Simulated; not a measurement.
Computed results, one entry a study.

**Relaxing generalised stacking fault on (111) (glide set) of a Ge-Sn solid solution (48 atoms)**

The cell holds 48 atoms: 34 Ge and 14 Sn. Its edges and angles: a = 8.334 Å, b = 7.218 Å, c = 20.806 Å, α = 90.0°, β = 80.4°, γ = 90.0°. It derives from Ge and Sn. diamond-structure Ge (a = 5.8932 A), cell with z along [111], 2 x 1 x 2 periods; the third cell vector is tilted by 0.833 of 1/2[1-10] and lengthened by 0.1 A, so the cell holds one fault (glide set); displaced by a Gaussian of 0.01 A; 14 of 48 Ge sites given to Sn at random (lattice constant by Vegard's rule between Ge and Sn); then relaxed. The structure's axis is c.

| Quantity | Value |
| --- | --- |
| method | Kohn-Sham DFT, PBE, PAW (set soft_2), plane waves |
| program | unnamed code |
| settings of one run | cutoff 420 eV, 2×2×1 k-mesh, Fermi-Dirac occupations, smearing width 0.05 eV, threads 4, repeats 1×1×1 |
| cost | 3 runs, 8.7 min in all on 4 threads of Arm Neoverse V1, shared host (the runs of this entry) |
| notes | The program’s warnings: slots ram shed. The host structure and its lattice constant were typed by rule, without a check against the phase diagram. |
| energy change in the relaxation | -249.7 meV/atom |
| r.m.s. displacement | 0.249 Å |
| largest displacement | 0.479 Å |
| free energy per atom | -4799.2553 eV/atom |
| density | 5.559 g/cm³ |
| pressure | 3.881 GPa |
| r.m.s. force component | 0.00127 eV/Å |
| wall time of the 3 DFT runs | 8.7 min |

Relaxation lowers the energy by 250 meV/atom and moves atoms by 0.25 Å r.m.s.; the r.m.s. force component goes from 2.2 to 0.0013 eV/Å. Layers on the two sides of the fault moved in opposite directions along the plane, so much of the imposed slip has spread into a shear of the crystal. First to last step the energy falls by 11.983 eV; the largest move, 0.48 Å, is that of Ge9.

[Hosts, paths, dates, database ids (printed as entryN), source tags and the programs' standing remarks are cut or masked in the printed files.]
